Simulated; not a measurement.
# TaN/SiC/TaC: conductance against the thickness of the layer, part 7 of 7

How fast does the current through TaN/SiC/TaC fall with each added layer? The lower electrode is TaN rock salt(111), the upper one TaC rock salt(111); the barrier is SiC wurtzite(0001) (whole bilayers). In the first transport cell, after relaxation, the nearest pair of electrode and barrier is Ta–C at 2.12 Å, along the normal, at the lower face and C–Si at 1.87 Å, along the normal, at the upper one. All share a net of side 3.108 Å, which strains the lower electrode by -0.6 %, the upper one by -1.9 % and the barrier by +0.6 %, against typed lattice constants near PBE's. The first steps treat the bulk electrodes alone.

PBE DFT, plane waves, PAW files (the session's first sound run).

So far, transmission at the Fermi level (a spin, zone mean): step 5 (T(E) of the junction) 0.00578; step 6 (conductance, atomic planes in the barrier 4, gap between the electrodes 7.15 Å) 0.0541; step 7 (conductance on a fine mesh, 38 atoms) 0.00625; step 9 (conductance, atomic planes in the barrier 16, gap between the electrodes 22.35 Å) 2.6e-5; step 12 (a check of the settings, 38 atoms: output.transmission.kmesh = [18, 18]) 0.00550. Also channels of the lower lead: step 5 1.88; step 7 1.81; step 12 1.83.

## Step 13: A check of the settings, 34 atoms

This step: PBE DFT, plane waves, PAW files; ballistic transmission by layer matching between semi-infinite leads; changed: kpoints.mp_grid.grid = [12, 11, 2].

System of this step: TaN/SiC/TaC. The cell holds 34 atoms: 15 Ta, 7 N, 10 C and 2 Si. Cell: a = 3.108 Å, b = 3.108 Å, c = 57.344 Å, α = 90.0°, β = 90.0°, γ = 120.0°. Regions: left electrode, 15 atoms (8 Ta and 7 N); barrier, 4 atoms (2 C and 2 Si); right electrode, 15 atoms (8 C and 7 Ta). Vacuum lies along c.

This run repeats an earlier one, its twin (the conductance run, 4 atomic planes between the electrodes), with one setting changed (kpoints.mp_grid.grid; files written aside). The setting was drawn as a possible misstep, on purpose. Where the input is shown as a difference, that is against the step before, not the twin.

File input.yaml:

```yaml
crystal:
  lattice:
    - [3.108, 0.0, 0.0]
    - [-1.554, 2.691606955, 0.0]
    - [0.0, 0.0, 57.3436865634]
  atoms:
    - { symbol: Ta, position: [0.33333333, 0.66666667, 0.1220709797] }
    - { symbol: "N", position: [0.66666667, 0.33333333, 0.1444352124] }
    - { symbol: Ta, position: [0.0, 0.0, 0.1667994451] }
    - { symbol: "N", position: [0.33333333, 0.66666667, 0.1891636778] }
    - { symbol: Ta, position: [0.66666667, 0.33333333, 0.2115279105] }
    - { symbol: "N", position: [0.0, 0.0, 0.2338921432] }
    - { symbol: Ta, position: [0.33333333, 0.66666667, 0.2562563758] }
    - { symbol: "N", position: [0.66666667, 0.33333333, 0.2786206085] }
    - { symbol: Ta, position: [0.0, 0.0, 0.3009848412] }
    - { symbol: "N", position: [0.33333333, 0.66666667, 0.3233490739] }
    - { symbol: Ta, position: [0.66666667, 0.33333333, 0.3457133066] }
    - { symbol: "N", position: [0.0, 0.0, 0.3680775393] }
    - { symbol: Ta, position: [0.33333333, 0.66666667, 0.390441772] }
    - { symbol: "N", position: [0.66666667, 0.33333333, 0.4128060046] }
    - { symbol: Ta, position: [0.0, 0.0, 0.4363564393] }
    - { symbol: C, position: [0.0, 0.0, 0.4733526125] }
    - { symbol: Si, position: [0.33333333, 0.66666667, 0.4837629158] }
    - { symbol: C, position: [0.33333333, 0.66666667, 0.5172114231] }
    - { symbol: Si, position: [0.0, 0.0, 0.5284142581] }
    - { symbol: C, position: [0.0, 0.0, 0.5609705879] }
    - { symbol: Ta, position: [0.33333333, 0.66666667, 0.5811827669] }
    - { symbol: C, position: [0.66666667, 0.33333333, 0.6040094017] }
    - { symbol: Ta, position: [0.0, 0.0, 0.6268360366] }
    - { symbol: C, position: [0.33333333, 0.66666667, 0.6496626715] }
    - { symbol: Ta, position: [0.66666667, 0.33333333, 0.6724893064] }
    - { symbol: C, position: [0.0, 0.0, 0.6953159413] }
    - { symbol: Ta, position: [0.33333333, 0.66666667, 0.7181425761] }
    - { symbol: C, position: [0.66666667, 0.33333333, 0.740969211] }
    - { symbol: Ta, position: [0.0, 0.0, 0.7637958459] }
    - { symbol: C, position: [0.33333333, 0.66666667, 0.7866224808] }
    - { symbol: Ta, position: [0.66666667, 0.33333333, 0.8094491156] }
    - { symbol: C, position: [0.0, 0.0, 0.8322757505] }
    - { symbol: Ta, position: [0.33333333, 0.66666667, 0.8551023854] }
    - { symbol: C, position: [0.66666667, 0.33333333, 0.8779290203] }
kpoints:
  mp_grid: { grid: [12, 11, 2] }
scf:
  occupations: { method: fermi_dirac, width: 0.1 }
  max_iter: 150
hamiltonian:
  xc: pbe
output:
  transmission:
    kmesh: [30, 30]
    e_range: [-0.26, 0.27]
    de: 0.0375
    leads: [[6, 8], [26, 28]]
```

Run with:

```
$ dft run input.yaml --threads 4 --pin off --max-ram 12288MiB --backend cpu --events-out ev --progress --plain --runs-dir out
```

Numbers of over 12 decimals in the logs are rounded to 6 here.

The program printed:

```text
Warning: crystal.symmetry: narrowed to the stabiliser of the k-point mesh — unitary ops 6 → 1; excluded 5 operations that carry a point of the 12×11×2 mesh (shift [0, 0, 0]) off the mesh (the run samples exactly the mesh kpoints.mp_grid names, as under crystal.symmetry.detect: false, and its converged state has the mesh's symmetry, not the crystal's; ε∞, the Born charges and the force constants of a linear response (`dielectric:` by the response, `phonons.method: dfpt`) are averaged over those of the crystal's operations that the state keeps within a tolerance, where `mesh_tensors`, `unaveraged_element` or `gamma_mean_max_change_ev_ang2` stands beside them; [rest of the remark cut]
Engine: dft, aarch64-unknown-linux-gnu
Pseudopotentials: kind: paw
Pseudopotential: Ta, paw, valence charge 13, recommended cutoff 420 eV (normal), Ta.paw
Pseudopotential: N, paw, valence charge 5, recommended cutoff 420 eV (normal), N.paw
Pseudopotential: C, paw, valence charge 4, recommended cutoff 420 eV (normal), C.paw
Pseudopotential: Si, paw, valence charge 4, recommended cutoff 420 eV (normal), Si.paw
Functional definition: PBE
  parameter kappa = 0.804
  parameter beta = 0.066725
  exchange = pbe_x(kappa = kappa, mu = beta*pi^2/3)
  correlation = pbe_c(beta = beta)
Crystal: 34 atoms, lattice volume = 479.709 Å³
Basis set: ecut = 420 eV, 9323 PW (Γ)
Bands: 173, of which v1, the nominal top of the filled ones, is band 139 counted from 1 (138 counted from 0)
Symmetry: 1 space group operations
k-points: 134 of 264 (time reversal used)
Non-local potential: Ta, projectors of the file, l = 0: 3, l = 1: 2, l = 2: 2, l = 3: 1
Non-local potential: N, projectors of the file, l = 0: 2, l = 1: 2, l = 2: 1
Non-local potential: C, projectors of the file, l = 0: 2, l = 1: 2, l = 2: 1
Non-local potential: Si, projectors of the file, l = 0: 2, l = 1: 2, l = 2: 2
PAW form: soft (Blöchl's): semilocal exchange-correlation on the pseudo side does not see the compensation charge
PAW one-centre angular grid: Ta, 590 points (default); XC on 64 Gauss nodes
PAW one-centre angular grid: N, 110 points (default); XC on 64 Gauss nodes
PAW one-centre angular grid: C, 110 points (default); XC on 64 Gauss nodes
PAW one-centre angular grid: Si, 110 points (default); XC on 64 Gauss nodes
Initial density: superposition of atomic densities (neutral atoms: chi_scale 0, normalization atom), corrected by the library's trained network
Initial wavefunctions: pseudopotential atomic-orbital guess
Functional: x = pbe(κ = 0.804, μ = 0.219515), c = pbe(β = 0.066725)
SCF iter   1: F=—  HF=-155467.661810 eV  |F-HF|=—  |Δ(HF+E_count)|=         —  Δρ=1.46e-2  dr2=6.97e1  ethr=1.77e-3  ⟨swp⟩=7.9  Hψ=111090  notcnv=0  defer=40
preconditioner: auto → LDOS  [metal: Δε(μ)=0.006 eV  Ē_g=8.714 eV  σ=0.100 eV  W_gap=0.01  n_scr=134 (ndim 8)  ℏωp=21.3 eV  f_vac=0.193  D(μ)=12.73/eV (n_scr^D=38)  β→1.0]
SCF iter   2: F=—  HF=-155467.296337 eV  |F-HF|=—  |Δ(HF+E_count)|=   3.65e-1  Δρ=1.30e-2  dr2=4.72e1  ethr=1.77e-3  ⟨swp⟩=2.7  Hψ=31800  notcnv=0  defer=178
SCF iter   3: F=—  HF=-155467.079870 eV  |F-HF|=—  |Δ(HF+E_count)|=   2.16e-1  Δρ=1.46e-3  dr2=8.99e-2  ethr=1.77e-3  ⟨swp⟩=2.0  Hψ=26292  notcnv=0  defer=108
SCF iter   4: F=—  HF=-155467.075144 eV  |F-HF|=—  |Δ(HF+E_count)|=   4.73e-3  Δρ=4.10e-4  dr2=6.30e-3  ethr=3.23e-5  ⟨swp⟩=2.0  Hψ=36508  notcnv=0  defer=154
SCF iter   5: F=—  HF=-155467.075217 eV  |F-HF|=—  |Δ(HF+E_count)|=   7.31e-5  Δρ=1.60e-4  dr2=6.88e-4  ethr=2.27e-6  ⟨swp⟩=2.0  Hψ=33052  notcnv=0  defer=154
SCF iter   6: F=—  HF=-155467.075242 eV  |F-HF|=—  |Δ(HF+E_count)|=   2.50e-5  Δρ=7.36e-5  dr2=1.19e-4  ethr=2.47e-7  ⟨swp⟩=2.7  Hψ=33480  notcnv=0  defer=154
SCF iter   7: F=—  HF=-155467.075235 eV  |F-HF|=—  |Δ(HF+E_count)|=   6.36e-6  Δρ=2.69e-5  dr2=2.21e-5  ethr=4.30e-8  ⟨swp⟩=2.9  Hψ=34570  notcnv=0  defer=154
SCF iter   8: F=—  HF=-155467.075950 eV  |F-HF|=—  |Δ(HF+E_count)|=   7.14e-4  Δρ=7.44e-6  dr2=1.80e-6  ethr=7.96e-9  ⟨swp⟩=2.3  Hψ=31517  notcnv=0  defer=159
SCF iter   9: F=-155467.075950 eV  HF=-155467.075950 eV  |F-HF|=4.55e-8  |Δ(HF+E_count)|=   7.03e-8  Δρ=2.16e-6  dr2=6.58e-8  ethr=3.60e-11  ⟨swp⟩=11.7  Hψ=97638  notcnv=0
SCF 1 converged in 9 iterations: F = -155467.075950 eV  dr2 = 6.58e-8
[...]
transmission: 2041 of 20340 steps passed
transmission: 4074 of 20340 steps passed
WARN: the run was ended behind the SCF: a stop after 5085 completed steps of the transmission. The result of record stands; what else was asked for is given out only as far as it was finished by then, or is formed of that. The run will not end as completed
SCF converged after 9 iterations
Free energy (F): -155467.075950 eV
Harris-Foulkes:  -155467.075950 eV  (|F-HF|=4.55e-8)
Internal energy: -155466.641349 eV  (E = F + TS)
E sigma→0 (E₀):  -155466.858649 eV
Entropy (-TS):   -0.434601 eV (-12.782 meV/atom)
Fermi energy:    13.509844 eV
--- Per-component energies (eV) ---
  E_band       = -2547.219922
  E_kinetic    = 7412.834719
  E_local      = -329857.026378  (includes V_loc(G=0)·N_el)
  E_nonlocal   = 851.582155
  E_hartree    = 162629.885116
  E_xc         = -4307.679566
  E_vxc        = -4310.921149  (∫ρ·V_xc dr)
  E_paw        = -128859.138442  (= ΣΔE_a)
  E_vpaw       = -1903.391605  (= ΣTr[D̂ρ^β])
  E_aug_tail   = 0.002718  (compensation charges beyond the density's cutoff)
  E_ewald      = 136662.898330
  E_smearing   = -0.434601  (= −TS)
  E_closure    = -0.000000  (closes the sum)
  Σ components = -155467.075950   (vs F -155467.075950, Δ=0.00e0)
--- Band table (eV; the first three rows and the last of 134) ---
  k-point 0: bands = [... 135 lower, 12.8325, 13.0192, 13.0481, 13.1668, 13.1670, 13.2277, 13.2282, 13.2968, ... 30 higher]
  k-point 1: bands = [... 135 lower, 12.8325, 13.0193, 13.0483, 13.1668, 13.1671, 13.2277, 13.2282, 13.2968, ... 30 higher]
  k-point 2: bands = [... 135 lower, 12.7049, 12.7507, 12.8208, 12.8810, 12.9910, 13.2327, 13.3083, 13.4146, ... 30 higher]
  k-point 133: bands = [... 135 lower, 13.1615, 13.3535, 13.5277, 13.8062, 13.8661, 14.1352, 14.5500, 14.8282, ... 30 higher]
Error: SIGTERM received: cancelled by the caller after 5085 completed steps of the transmission, in an analysis behind the self-consistent cycle: that cycle's result was reported, and what else the deck asks for behind it is given out only as far as it was finished by then, or is formed of that: a new run makes the rest, from the state that this one saved, where it saved one
```

It took 10 min on 4 threads of Arm Neoverse V2, shared host; peak memory 7 GiB.

The run was cut off at the time limit after its SCF cycle had converged; no result of it is taken.

The program's message: “Error: SIGTERM received: cancelled by the caller after 5085 completed steps of the transmission, in an analysis behind the self-consistent cycle: that cycle's result was reported, and what else the de …”

The fault put into the input: a mesh that breaks the symmetry (kpoints.mp_grid.grid = [12, 11, 2]).

## Step 14: What came out

```
1/G at 7.15 Å gap : 0.0186 Ω um²
1/G at 22.4 Å gap : 40.5 Ω um²
decay constant β  : 0.51 Å⁻¹
```

What this shows: A fit of ln G against d gives β = 0.51 Å⁻¹, and step by step the slopes are 0.42, 0.52 and 0.57 Å⁻¹. They differ by more than a fifth, so the fit is an average; how much of this is a real bend and how much error of the runs wasn't traced. At the Fermi level the layers of the barrier in the wide-window run (8 planes) hold from 0.0052 to 0.055 states an eV and atom. The program's largest error estimate on these conductances is 76 %, from the leads' potential steps, in the run that gave 4.4e11 S/m². In 1 of these 4 runs a lead's potential steps by more than 25 meV, which the program flags as too much. No spin-orbit coupling, phonons, disorder or image charges enter; the interfaces are ordered, one cell wide and lattice-matched by strain. Semilocal gaps are too small, which can bring a band edge of the barrier nearer to the Fermi level than it is.

[Logs are printed without paths, hosts, clocks, repeated set-up lines and the standing remarks that a program may print on its own settings, such as how far it seeks lower states.]

[Hosts, paths, dates, database ids (printed as entryN), source tags and the programs' standing remarks are cut or masked in the printed files.]
